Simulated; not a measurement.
# Simulated STM of Cu(533), part 2 of 3

Wanted: filled- and empty-state images of Cu(533).

Plane-wave DFT, PBE, built-in PAW (the session's first sound run).

So far, work function, upper face (eV): step 2 (relaxation) 4.60.

### Step 3. Band densities for the images

This step: plane-wave DFT, PBE, built-in PAW; Tersoff-Hamann images.

In the Tersoff-Hamann model the current follows the density of the states between the Fermi level and the bias, at the tip's place. That density is a faint tail, so the mesh is dense, empty bands are added and converged tightly, and narrow windows give the spectrum.

File input.yaml:

```yaml
crystal:
  lattice:
    - [2.55265548, 0.0, 0.0]
    - [-1.27632774, 8.36944069, 0.0]
    - [0.0, 0.0, 22.505198389]
  atoms:
    - { symbol: Cu, position: [0.11627907, 0.23255814, 0.3776905163] }
    - { symbol: Cu, position: [0.488372095, 0.97674419, 0.4021524131] }
    - { symbol: Cu, position: [0.860465115, 0.72093023, 0.4266143098] }
    - { symbol: Cu, position: [0.2340053335, 0.4672584666, 0.4468546497] }
    - { symbol: Cu, position: [0.6073913531, 0.2138946521, 0.4736374637] }
    - { symbol: Cu, position: [0.9761234136, 0.9517513645, 0.4992208243] }
    - { symbol: Cu, position: [0.3449698509, 0.6897284338, 0.5230276947] }
    - { symbol: Cu, position: [0.7180274099, 0.435788414, 0.550208188] }
    - { symbol: Cu, position: [0.0911874484, 0.181278874, 0.5713394768] }
    - { symbol: Cu, position: [0.465203897, 0.9293330856, 0.59690111] }
    - { symbol: Cu, position: [0.8391459386, 0.6772794362, 0.6172835935] }
kpoints:
  mp_grid: { grid: [24, 8, 1] }
hamiltonian:
  xc: pbe
scf:
  occupations: { method: fermi_dirac, width: 0.05 }
  convergence: { dr2_threshold: 1.0e-09 }
  n_extra_bands: 23
efield:
  axis: 3
  dipole_correction: true
  ramp_position: 0.97
  ramp_width: 0.06
output:
  band_densities:
    - { e_range: [-0.1, 0] }
    - { e_range: [-0.5, 0] }
    - { e_range: [-1.0, 0] }
    - { e_range: [0, 0.1] }
    - { e_range: [0, 0.5] }
    - { e_range: [0, 1.0] }
    - { e_range: [-2.0, -1.8] }
    - { e_range: [-1.8, -1.6] }
    - { e_range: [-1.6, -1.4] }
    - { e_range: [-1.4, -1.2] }
    - { e_range: [-1.2, -1.0] }
    - { e_range: [-1.0, -0.8] }
    - { e_range: [-0.8, -0.6] }
    - { e_range: [-0.6, -0.4] }
    - { e_range: [-0.4, -0.2] }
    - { e_range: [-0.2, 0.0] }
    - { e_range: [0.0, 0.2] }
    - { e_range: [0.2, 0.4] }
    - { e_range: [0.4, 0.6] }
    - { e_range: [0.6, 0.8] }
    - { e_range: [0.8, 1.0] }
    - { e_range: [1.0, 1.2] }
    - { e_range: [1.2, 1.4] }
    - { e_range: [1.4, 1.6] }
    - { e_range: [1.6, 1.8] }
    - { e_range: [1.8, 2.0] }
  band_residual_tolerance: 0.0001
  dos: { projected: true, e_range: [-5, 4] }
  write_potential: true
  write_density: true
  volumetric_format: npy
```

Launch:

```
$ dft run input.yaml --threads 4 --pin off --max-ram 12288MiB --backend cpu --events-out ev --progress --plain --runs-dir out
```

Numbers of over 12 decimals in the logs are rounded to 6 here.

The log of the run:

```text
[...]
Crystal: 11 atoms, lattice volume = 480.808 Å³
Basis set: ecut = 420 eV, 9437 PW (Γ)
Bands: 128, of which v1, the nominal top of the filled ones, is band 105 counted from 1 (104 counted from 0)
Symmetry: 1 space group operations
[...]
k-points: 98 of 192 (time reversal used)
[...]
SCF iter   1: F=—  HF=-72872.932117 eV  |F-HF|=—  |Δ(HF+E_count)|=         —  Δρ=1.68e-3  dr2=3.76e-2  ethr=1.77e-3  p=-0.003 e·Å  D=-1.04e-3 V/Å  ΔV_dip=0.02 eV  dr2_dipole=2.61e-4  V_vac-E_F(+/−)=4.60/4.57 eV  ⟨swp⟩=7.7  Hψ=53724  notcnv=0  defer=898
[...]
SCF iter  13: F=-72872.951640 eV  HF=-72872.951640 eV  |F-HF|=1.31e-10  |Δ(HF+E_count)|=   2.08e-9  Δρ=3.05e-7  dr2=3.49e-10  ethr=1.00e-12  p=-0.003 e·Å  D=-1.08e-3 V/Å  ΔV_dip=0.02 eV  dr2_dipole=4.99e-13  V_vac-E_F(+/−)=4.60/4.58 eV  ⟨swp⟩=4.4  Hψ=29329  notcnv=0
SCF 1 converged in 13 iterations: F = -72872.951640 eV  dr2 = 3.49e-10
[...]
WARN: The output density's exchange-correlation potential varies sharply where the density is thin. Do not read a vacuum level from v_tot or v_xc, or from such a field of the output density. On a cell that repeats whose density bears no net charge and no dipole along the vacuum's axis use v_es (v_loc + v_h of the components); under efield.dipole_correction with no amplitude use v_es + v_field, which holds any externa [...]
SCF converged after 13 iterations
Free energy (F): -72872.951640 eV
[...]
Internal energy: -72872.917176 eV  (E = F + TS)
E sigma→0 (E₀):  -72872.934408 eV
Entropy (-TS):   -0.034464 eV (-3.133 meV/atom)
Fermi energy:    1.214744 eV
Dipole field:    D = -0.001079 V/Å  (p = -0.002867 e·Å, saw-weighted, corrected)
Work function:   Φ+ = 4.6015 eV   Φ− = 4.5772 eV
[...]
--- Band table (eV; the first three rows and the last of 98) ---
  k-point 0: bands = [... 101 lower, -0.2557, -0.2444, -0.1588, -0.1441, 0.2372, 1.0060, 1.7141, 1.7765, ... 19 higher]
  k-point 1: bands = [... 101 lower, -0.2434, -0.2294, -0.1530, -0.1373, 0.3267, 0.8952, 1.5424, 1.6458, ... 19 higher]
  k-point 2: bands = [... 101 lower, -0.2423, -0.1565, -0.1409, -0.1218, 0.4851, 0.7198, 1.1000, 1.5620, ... 19 higher]
  k-point 97: bands = [... 101 lower, 1.2447, 1.8191, 2.2073, 2.3950, 2.5171, 3.3004, 3.3994, 4.2697, ... 19 higher]
--- Band densities, each state counted as filled ---
  window                                       electrons  max residual (eV)  cut levels
  e_range: [-0.1, 0]                            0.395833             3.9e-6           0
  e_range: [-0.5, 0]                            1.781250             3.9e-6           0
  e_range: [-1, 0]                              3.718750             3.9e-6           0
  e_range: [0, 0.1]                             0.520833             1.2e-5           0
  e_range: [0, 0.5]                             1.947917             4.9e-5           0
  e_range: [0, 1]                               3.895833             4.9e-5           0
  e_range: [-2, -1.8]                           8.645833             2.2e-6           0
  e_range: [-1.8, -1.6]                        10.416667             2.3e-6           0
  e_range: [-1.6, -1.4]                        11.104167             2.3e-6           0
  e_range: [-1.4, -1.2]                         2.416667             2.5e-6           0
  e_range: [-1.2, -1]                           0.947917             2.5e-6           0
  e_range: [-1, -0.8]                           0.770833             2.5e-6           0
  e_range: [-0.8, -0.6]                         0.708333             2.5e-6           0
  e_range: [-0.6, -0.4]                         0.770833             2.4e-6           0
  e_range: [-0.4, -0.2]                         0.822917             2.5e-6           0
  e_range: [-0.2, 0]                            0.645833             3.9e-6           0
  e_range: [0, 0.2]                             0.791667             3.5e-5           0
  e_range: [0.2, 0.4]                           0.739583             4.9e-5           0
  e_range: [0.4, 0.6]                           0.750000             4.3e-5           0
  e_range: [0.6, 0.8]                           0.916667             4.1e-5           0
  e_range: [0.8, 1]                             0.697917             4.3e-5           0
  e_range: [1, 1.2]                             0.583333             4.4e-5           0
  e_range: [1.2, 1.4]                           0.791667             4.4e-5           0
  e_range: [1.4, 1.6]                           0.593750             4.7e-5           0
  e_range: [1.6, 1.8]                           0.822917             3.7e-5           0
  e_range: [1.8, 2]                             0.854167             4.9e-5           0
```

Elapsed: 6.6 min, on 4 threads of Arm Neoverse V1, shared host; peak memory 5.7 GiB; 26 min of CPU time.

Numbers from this step:

```yaml
energy_at_zero_smearing: -72872.9344 eV
work_function_upper_face: 4.601 eV
work_function_lower_face: 4.577 eV
dipole_along_the_normal: -0.002867 e·Å
decay_constant_at_minus_0p1_v: 1.175 Å⁻¹
decay_constant_at_minus_0p5_v: 1.177 Å⁻¹
decay_constant_at_minus_1_v: 1.192 Å⁻¹
decay_constant_at_plus_0p1_v: 1.150 Å⁻¹
decay_constant_at_plus_0p5_v: 1.088 Å⁻¹
decay_constant_at_plus_1_v: 1.072 Å⁻¹
step_between_the_vacuum_levels: 0.02429 eV
```

Tip height over the top atom over a1 and a2. Constant current at the density 1.890e-06 e/Å^3, sample bias +0.1 V.

Values in Å, 12 rows by 16 columns, each cell a mean:
```
3.98 3.98 3.98 3.98 3.98 3.98 3.98 3.98 3.98 3.98 3.98 3.98 3.98 3.98 3.98 3.98
4.18 4.18 4.18 4.18 4.18 4.18 4.18 4.18 4.18 4.18 4.18 4.18 4.18 4.18 4.18 4.18
4.30 4.30 4.30 4.30 4.30 4.30 4.30 4.30 4.30 4.30 4.30 4.30 4.30 4.30 4.30 4.30
4.32 4.32 4.32 4.32 4.32 4.32 4.32 4.32 4.32 4.32 4.32 4.32 4.32 4.32 4.32 4.32
4.24 4.24 4.24 4.24 4.24 4.24 4.24 4.24 4.24 4.24 4.24 4.24 4.24 4.24 4.24 4.24
4.07 4.07 4.07 4.07 4.07 4.07 4.07 4.07 4.07 4.07 4.07 4.07 4.08 4.08 4.07 4.07
3.81 3.80 3.80 3.80 3.80 3.80 3.80 3.80 3.81 3.81 3.81 3.81 3.81 3.81 3.81 3.81
3.54 3.54 3.54 3.54 3.54 3.54 3.54 3.54 3.55 3.55 3.55 3.55 3.55 3.55 3.55 3.54
3.37 3.37 3.37 3.37 3.37 3.37 3.37 3.37 3.37 3.37 3.37 3.37 3.37 3.37 3.37 3.37
3.35 3.35 3.35 3.35 3.35 3.35 3.35 3.35 3.35 3.35 3.35 3.35 3.35 3.35 3.35 3.35
3.46 3.46 3.46 3.47 3.47 3.47 3.47 3.47 3.47 3.47 3.47 3.47 3.47 3.47 3.47 3.47
3.70 3.70 3.70 3.70 3.70 3.70 3.70 3.70 3.70 3.70 3.70 3.70 3.70 3.70 3.70 3.70
```
Columns: a1 from 0 to 0.944; rows upwards: a2 from 0 to 0.967.

Tip height over the top atom over a1 and a2. Constant current at the density 7.355e-04 e/Å^3, sample bias +1 V.

Ten even steps from '0' (1.63 Å) to '9' (2.88 Å), each cell a mean:
```
777777777777777777
888888888888888888
888888888888888888
999999999999999999
999999999999999999
999999999999999999
999999999999999999
999999999999999999
888888888888888888
777777777777777777
555555555555566655
333333333333333333
111111111111111111
000000000000000000
000000000000000000
000000000000000000
000000000000000000
111111111111111111
222222222222222222
444444444444444444
555555555555555555
666666666666666666
```
Columns: a1 from 0 to 0.944; rows upwards: a2 from 0 to 0.967.

Tip height over the top atom over a1 and a2. Constant current at the density 3.228e-05 e/Å^3, sample bias +1 V.

Ten even steps from '0' (3.32 Å) to '9' (4.30 Å), each cell a mean:
```
777777777777777777
888888888888888888
999999999999999999
999999999999999999
999999999999999999
999999999999999999
999999999999999999
999999999999999999
888888888888888888
777777777777777777
666666666666666666
444444444444444444
222222222222222222
111111111111111111
000000000000000000
000000000000000000
000000000000000000
111111111111111111
222222222222222222
444444444444444444
555555555555555555
666666666666666666
```
Columns: a1 from 0 to 0.944; rows upwards: a2 from 0 to 0.967.

Tip height over the top atom over a1 and a2. Constant current at the density 3.604e-04 e/Å^3, sample bias -1 V.

Ten even steps from '0' (1.80 Å) to '9' (2.86 Å), each cell a mean:
```
666666666666666666
666677777777776666
777777777777777777
888888888888888888
999999999999999999
999999999999999999
999999999999999999
999999999999999999
888888888888888888
777777777777777777
555555555556666665
333333333333333333
111111111111111111
000000000000000000
000000000000000000
000000000000000000
111111111000000111
111111111111111111
222222222222222222
333333333333333333
444444444444444444
444455555555555444
```
Columns: a1 from 0 to 0.944; rows upwards: a2 from 0 to 0.967.

Density over a1 and a2. Constant height 4 Å over the top atom, sample bias -0.1 V.

Values in units of 1e-6 e/Å³, 12 rows by 16 columns, each cell a mean:
```
1.1 1.1 1.1 1.1 1.1 1.1 1.1 1.1 1.1 1.1 1.1 1.1 1.1 1.1 1.1 1.1
1.7 1.7 1.7 1.7 1.7 1.7 1.7 1.7 1.7 1.7 1.7 1.7 1.7 1.7 1.7 1.7
2.2 2.2 2.3 2.3 2.3 2.3 2.3 2.3 2.3 2.3 2.3 2.2 2.2 2.2 2.2 2.2
2.4 2.4 2.4 2.4 2.4 2.4 2.4 2.4 2.4 2.4 2.4 2.4 2.4 2.4 2.4 2.4
2.0 2.0 2.0 2.0 2.0 2.0 2.0 2.0 2.0 2.0 2.0 2.0 2.0 2.0 2.0 2.0
1.4 1.4 1.4 1.4 1.4 1.4 1.4 1.4 1.4 1.4 1.4 1.4 1.4 1.4 1.4 1.4
0.7 0.7 0.7 0.7 0.7 0.7 0.7 0.7 0.7 0.7 0.7 0.7 0.7 0.7 0.7 0.7
0.4 0.4 0.4 0.4 0.4 0.4 0.4 0.4 0.4 0.4 0.4 0.4 0.4 0.4 0.4 0.4
0.2 0.2 0.2 0.2 0.2 0.2 0.2 0.2 0.2 0.2 0.2 0.2 0.2 0.2 0.2 0.2
0.3 0.3 0.3 0.3 0.3 0.3 0.3 0.3 0.3 0.3 0.3 0.3 0.3 0.3 0.3 0.3
0.4 0.4 0.4 0.4 0.4 0.4 0.4 0.4 0.4 0.4 0.4 0.4 0.4 0.4 0.4 0.4
0.7 0.7 0.7 0.7 0.7 0.7 0.7 0.7 0.7 0.7 0.7 0.7 0.7 0.7 0.7 0.7
```
Columns: a1 from 0 to 0.944; rows upwards: a2 from 0 to 0.967.

The local density of states 4 A over the top atom by energy, zero at the Fermi level; values in e/(Å³ eV):

```tsv
energy (eV)	mean over the cell	over Cu (atom 11)
-1.90	4.3e-6	8.6e-6
-1.70	7.2e-6	1.5e-5
-1.50	6.9e-6	1.8e-5
-1.30	5.1e-6	1.0e-5
-1.10	5.8e-6	1.1e-5
-0.90	8.1e-6	1.5e-5
-0.70	9.6e-6	1.7e-5
-0.50	9.2e-6	1.7e-5
-0.30	1.6e-5	3.3e-5
-0.10	1.3e-5	2.7e-5
-0.05	1.1e-5	2.4e-5
0.05	1.9e-5	4.0e-5
0.10	1.3e-5	2.7e-5
0.30	2.8e-5	5.7e-5
0.50	4.2e-5	7.4e-5
0.70	3.7e-5	6.1e-5
0.90	4.1e-5	7.1e-5
1.10	1.7e-5	3.1e-5
1.30	4.7e-5	8.9e-5
1.50	7.4e-5	1.6e-4
1.70	9.3e-5	2.2e-4
1.90	1.3e-4	2.6e-4
```

States from 0 to 0.5 eV. The planar mean of the window's density by height over the top atom:

```tsv
height over the top atom (Å)	planar mean of the window's density (e/Å³)
1.50	0.00227
1.75	0.00145
2.00	9.0e-4
2.25	5.6e-4
2.50	3.4e-4
2.75	2.0e-4
3.00	1.2e-4
3.25	7.1e-5
3.50	4.2e-5
3.75	2.4e-5
4.00	1.4e-5
4.25	8.2e-6
4.50	4.7e-6
4.75	2.7e-6
5.00	1.6e-6
5.25	8.9e-7
5.50	5.1e-7
5.75	2.9e-7
6.00	1.7e-7
6.25	9.7e-8
6.50	5.5e-8
6.75	3.2e-8
7.00	1.8e-8
```

Projected DOS per atom over height of the atomic layer and energy from the Fermi level. Layers: Cu Cu Cu Cu Cu Cu Cu Cu Cu Cu Cu from below.

Ten even steps from '_' (0.03 states/eV) to '@' (5.87 states/eV), each cell a mean:
```
______________________
______________________
______________________
______________________
______________________
______________________
______________________
______________________
______________________
______________________
______________________
______________________
..__________________..
@@######******######@@
%%######++++++######%%
##**++++==--==++++**##
**##%%**++++++##%%##++
==========++==========
..--::--==--==--::--::
..::::::======::::::..
........------........
________......________
```
Columns: height of the atomic layer (Å) from 8.5 to 13.9 (not evenly spaced); rows upwards: energy from the Fermi level (eV) from -4.97 to 3.92.

Band density in the ca plane at fractional y = 0.214, with atoms of Cu within 0.2 Å of it.

Ten steps, logarithmic in the rise over the least value, from '0' (0.00 × 1e-2 Å⁻³) to '9' (3.14 × 1e-2 Å⁻³), each cell a mean:
```
00000000001234566433455443466543210000000000
00000000001234555444577544455543210000000000
00000000001234555444699644445443210000000000
00000000001234555444699644445443210000000000
00000000001234566444466443455443210000000000
00000000001234578433444433466543210000000000
00000000001235699633444433588653210000000000
00000000001234699633444433588643210000000000
```
Columns run along c (16.0 Å, from fractional 0.13 to 0.84 of the cell), rows up along a (2.6 Å). Atoms in or near the plane, at fractional coordinates: Cu at (0.38, 0.12), Cu at (0.47, 0.61).

Band density in the ca plane at fractional y = 0.214, with atoms of Cu within 0.2 Å of it.

Ten steps, logarithmic in the rise over the least value, from '0' (0.00 Å⁻³) to '9' (0.17 Å⁻³), each cell a mean:
```
00000000001234455322333332355443210000000000
00000000001234444333477533344433210000000000
00000000001233444334699643334432210000000000
00000000001233444333699643334432210000000000
00000000001234444323455433344433210000000000
00000000001234567422233322466543210000000000
00000000001235699622233322588643210000000000
00000000001235689522233322488643210000000000
```
Columns run along c (16.0 Å, from fractional 0.13 to 0.84 of the cell), rows up along a (2.6 Å). Atoms in or near the plane, at fractional coordinates: Cu at (0.38, 0.12), Cu at (0.47, 0.61).

Band density in the ca plane at fractional y = 0.214, with atoms of Cu within 0.2 Å of it.

Ten steps, logarithmic in the rise over the least value, from '0' (0.00 Å⁻³) to '9' (0.40 Å⁻³), each cell a mean:
```
00000000001234455322333322355443210000000000
00000000001123443322477432333332210000000000
00000000001123333323699633333332110000000000
00000000001123333323699633333332110000000000
00000000001123444322466432344432210000000000
00000000001234567422233322366543210000000000
00000000001234699622222222488643210000000000
00000000001234689522222222488643210000000000
```
Columns run along c (16.0 Å, from fractional 0.13 to 0.84 of the cell), rows up along a (2.6 Å). Atoms in or near the plane, at fractional coordinates: Cu at (0.38, 0.12), Cu at (0.47, 0.61).

By hand: a state at energy E under a flat barrier decays with κ = 0.512 √(barrier in eV) Å⁻¹. For the window at +0.1 V the mean barrier is 4.60 − (+0.05) = 4.55 eV, so κ = 1.09 Å⁻¹ for states at the zone centre; the fit gives 1.15 Å⁻¹. It is larger, as for states with momentum along the surface, which decay faster.

Over the biases and setpoints the corrugation runs from 0.85 to 1.3 Å.

### Step 4. Another functional: hamiltonian.xc = "r2scan"

This step: plane-wave DFT, r2SCAN, built-in PAW; Tersoff-Hamann images, but for the change named below.

The geometry is kept and the functional is r2SCAN; other changes against the main runs: but for the change named below files and cutoff 420 → 500.

input.yaml, the sections that differ from step 3:

```yaml
hamiltonian:
  xc: r2scan
output:
  band_densities: [{ e_range: [-0.5, 0] }, { e_range: [0, 0.5] }]
  write_potential: true
  write_density: true
  volumetric_format: npy
# crystal, kpoints, scf, efield: as in step 3
```

The log of the run:

```text
[...]
Crystal: 11 atoms, lattice volume = 480.808 Å³
Basis set: ecut = 500 eV, 12277 PW (Γ), exchange–correlation on 80×256×720 points (64 copies of the dense FFT grid, shifted against one another)
Bands: 128, of which v1, the nominal top of the filled ones, is band 105 counted from 1 (104 counted from 0)
Symmetry: 1 space group operations
[...]
k-points: 98 of 192 (time reversal used)
[...]
SCF iter   1: F=—  HF=-72939.057858 eV  |F-HF|=—  |Δ(HF+E_count)|=         —  Δρ=2.34e-2  dr2=1.52e0  dr2_τ=1.19e-2  ethr=1.77e-3  p=-0.003 e·Å  D=-1.05e-3 V/Å  ΔV_dip=0.02 eV  dr2_dipole=8.07e-5  V_vac-E_F(+/−)=4.93/4.90 eV  ⟨swp⟩=7.7  Hψ=53984  notcnv=0  defer=869
[...]
SCF iter  18: F=-72938.856231 eV  HF=-72938.856231 eV  |F-HF|=1.89e-10  |Δ(HF+E_count)|=  4.37e-11  Δρ=5.41e-8  dr2=3.18e-11  dr2_τ=7.82e-14  ethr=1.00e-12  p=-0.003 e·Å  D=-1.25e-3 V/Å  ΔV_dip=0.03 eV  dr2_dipole=2.24e-12  V_vac-E_F(+/−)=4.61/4.59 eV  ⟨swp⟩=5.0  Hψ=31101  notcnv=0
SCF 1 converged in 18 iterations: F = -72938.856231 eV  dr2 = 3.18e-11
[...]
SCF converged after 18 iterations
an eigenvalue changed by more than its tolerance at an iteration that met the thresholds in force, so the SCF went on 2 times, its first undamped step at iteration 15: the last check found none over its tolerance
Free energy (F): -72938.856231 eV
[...]
Internal energy: -72938.822970 eV  (E = F + TS)
E sigma→0 (E₀):  -72938.839601 eV
Entropy (-TS):   -0.033260 eV (-3.024 meV/atom)
Fermi energy:    1.149138 eV
Dipole field:    D = -0.001253 V/Å  (p = -0.003329 e·Å, saw-weighted, corrected)
Work function:   Φ+ = 4.6142 eV   Φ− = 4.5860 eV
[...]
--- Band table (eV; the first three rows and the last of 98) ---
  k-point 0: bands = [... 101 lower, -0.4144, -0.3921, -0.3183, -0.3017, 0.1380, 0.9371, 1.6801, 1.7488, ... 19 higher]
  k-point 1: bands = [... 101 lower, -0.4135, -0.3601, -0.3124, -0.2945, 0.2312, 0.8195, 1.5023, 1.6080, ... 19 higher]
  k-point 2: bands = [... 101 lower, -0.4126, -0.3000, -0.2784, -0.2770, 0.3910, 0.6371, 1.0387, 1.5258, ... 19 higher]
  k-point 97: bands = [... 101 lower, 1.1700, 1.7674, 2.1649, 2.3654, 2.5040, 3.3366, 3.4109, 4.3626, ... 19 higher]
--- Band densities, each state counted as filled ---
  window                                       electrons  max residual (eV)  cut levels
  e_range: [-0.5, 0]                            1.718750             1.9e-6           0
  e_range: [0, 0.5]                             1.895833             1.9e-4           0
```

It took 15 min on 4 threads; peak memory 7.9 GiB.

Numbers from this step:

```
energy at zero smearing        : -72938.8396 eV
work function, upper face      : 4.614 eV
work function, lower face      : 4.586 eV
dipole along the normal        : -0.003329 e·Å
decay constant at -0.5 V       : 1.209 Å⁻¹
decay constant at +0.5 V       : 1.119 Å⁻¹
step between the vacuum levels : 0.02820 eV
```

Tip height over the top atom over a1 and a2. Constant current at the density 1.784e-04 e/Å^3, sample bias -0.5 V.

Values in Å, 12 rows by 16 columns, each cell a mean:
```
2.42 2.42 2.42 2.42 2.43 2.43 2.43 2.43 2.43 2.43 2.43 2.43 2.42 2.42 2.42 2.42
2.65 2.65 2.65 2.65 2.65 2.65 2.65 2.65 2.65 2.65 2.65 2.65 2.65 2.65 2.65 2.65
2.81 2.81 2.81 2.81 2.81 2.80 2.80 2.80 2.80 2.81 2.81 2.81 2.81 2.81 2.81 2.81
2.86 2.86 2.86 2.86 2.85 2.85 2.85 2.85 2.86 2.86 2.86 2.86 2.86 2.87 2.87 2.87
2.77 2.77 2.77 2.77 2.76 2.76 2.77 2.77 2.77 2.77 2.77 2.78 2.78 2.78 2.78 2.78
2.52 2.52 2.52 2.52 2.52 2.52 2.52 2.52 2.52 2.53 2.53 2.53 2.53 2.53 2.53 2.53
2.11 2.11 2.10 2.10 2.10 2.10 2.11 2.11 2.11 2.12 2.12 2.12 2.12 2.12 2.12 2.11
1.82 1.82 1.82 1.82 1.82 1.82 1.82 1.82 1.82 1.83 1.83 1.83 1.83 1.83 1.82 1.82
1.82 1.82 1.82 1.82 1.82 1.82 1.82 1.81 1.81 1.81 1.81 1.81 1.81 1.81 1.82 1.82
1.93 1.93 1.93 1.93 1.93 1.93 1.92 1.92 1.92 1.92 1.92 1.92 1.92 1.92 1.93 1.93
2.07 2.07 2.07 2.07 2.07 2.07 2.07 2.07 2.07 2.07 2.07 2.07 2.07 2.07 2.07 2.07
2.26 2.26 2.26 2.26 2.27 2.27 2.27 2.27 2.27 2.27 2.27 2.27 2.27 2.26 2.26 2.26
```
Columns: a1 from 0 to 0.95; rows upwards: a2 from 0 to 0.984.

Tip height over the top atom over a1 and a2. Constant current at the density 3.284e-04 e/Å^3, sample bias +0.5 V.

Ten even steps from '0' (1.64 Å) to '9' (2.89 Å):
```
66666666666666666666
77777777777777777777
88888888888888888888
99999999999999999999
99999999999999999999
99999999999999999999
99999999999999999999
99999999999999999999
88888888888888888888
77777777777777777777
55555555555566666665
33333333333333333333
11111111111111111111
00000000000000000000
00000000000000000000
00000000000000000000
00000000000000000000
11111111111111111111
22222222222222222222
33333333333333333333
44444444444444444444
66666666666666666666
```
Columns: a1 from 0 to 0.95; rows upwards: a2 from 0 to 0.984.

The work function comes to 4.61 eV, +0.01 eV from the first level.

(Continued in part 3 of 3.)

[Logs are printed without paths, hosts, clocks, repeated set-up lines and the standing remarks that a program may print on its own settings, such as how far it seeks lower states.]

[Hosts, paths, dates, database ids (printed as entryN), source tags and the programs' standing remarks are cut or masked in the printed files.]
